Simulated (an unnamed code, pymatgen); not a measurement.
# LuZrSn3: calculated diffraction lines

Space group I4mm (no. 107), a = 4.4688 Å, c = 13.9680 Å.

| site | atom | x | y | z |
| --- | --- | --- | --- | --- |
| 2a | Lu | 1/2 | 1/2 | 0.4522 |
| 4b | Sn | 0 | 1/2 | 0.2789 |
| 2a | Sn | 0 | 0 | 0.4436 |
| 2a | Zr | 1/2 | 1/2 | 0.1437 |

A made-up structure: cell and coordinates come from a PBE relaxation of a made-up starting structure.

Q: Which lines appear with neutrons of λ = 1.594 Å between 0° and 70°, and how strong are they (the 25 strongest lines; isotropic B of 0.51 Å² (Lu), 0.61 Å² (Sn) and 0.53 Å² (Zr))?

```
2θ (°)   d (Å)      I     hkl
13.106  6.9840   11.3     002
21.585  4.2563   18.9     101
26.387  3.4920    7.7     004
28.624  3.2241   18.8     103
29.218  3.1599    8.1     110
32.143  2.8790   88.4     112
39.322  2.3688    6.2     105
39.773  2.3430  100.0     114
40.041  2.3280   28.8     006
41.795  2.2344   67.0     200
43.988  2.1281    4.2     202
47.514  1.9784    8.3     211
50.107  1.8821    9.1     204
50.331  1.8743    6.6     116
51.441  1.8365   12.5     213
51.879  1.8220    3.5     107
58.726  1.6254    5.9     215
59.261  1.6120   56.4     206
60.589  1.5800   34.2     220
62.869  1.5282   14.6     118
65.861  1.4661    5.9     109
67.239  1.4395    5.5     224
68.355  1.4188    3.9     303
68.724  1.4121    4.4     217
69.583  1.3968    4.2  0 0 10
```

The strongest lines are 114 at 39.77°, 112 at 32.14° and 200 at 41.80°. Calculated with pymatgen: kinematic powder neutron diffraction, constant wavelength, bound coherent scattering lengths of natural elements, Lorentz factor 1/(sin² θ cos θ), nuclear scattering alone.

Intensity goes as |F|² × multiplicity × Lorentz factor, with F = Σ b exp(−B s²) × Σ exp 2πi(hx + ky + lz) over the elements, s = sin θ/λ (b in fm):

| hkl | s (Å⁻¹) | Lu: b·T × phase sum | Sn: b·T × phase sum | Zr: b·T × phase sum | abs F | m | L | I |
| --- | --- | --- | --- | --- | --- | --- | --- | --- |
| 114 | 0.213 | 7.04 × (0.72-1.87i) | 6.05 × (-2.68-4.64i) | 6.99 × (-1.78-0.91i) | 53.1 | 8 | 9.2 | 100.0 |
| 004 | 0.143 | 7.14 × (0.72-1.87i) | 6.15 × (3.29+0.68i) | 7.08 × (-1.78-0.91i) | 20.1 | 2 | 19.7 | 7.7 |
| 116 | 0.267 | 6.95 × (-0.46-1.95i) | 5.96 × (0.79+1.85i) | 6.89 × (1.30-1.52i) | 16.7 | 8 | 6.1 | 6.6 |

For 114, |F| is 82 % of what all atoms in phase would give; for 116 it is 26 %.

Run times and hardware (LuZrSn3), all on 4 threads of Arm Neoverse V1, shared host:

| program | run | level | atoms | k-mesh | cutoff | wall time |
| --- | --- | --- | --- | --- | --- | --- |
| pymatgen | neutron powder pattern | – | – | – | – | 1.6 s |
| unnamed code | cell relaxation | PBE | 5 | 8×8×8 | 420 eV | 3 min |

[Logs are printed without paths, hosts, clocks, repeated set-up lines and the standing remarks that a program may print on its own settings, such as how far it seeks lower states.]

[A formula made up here can match a known compound.]
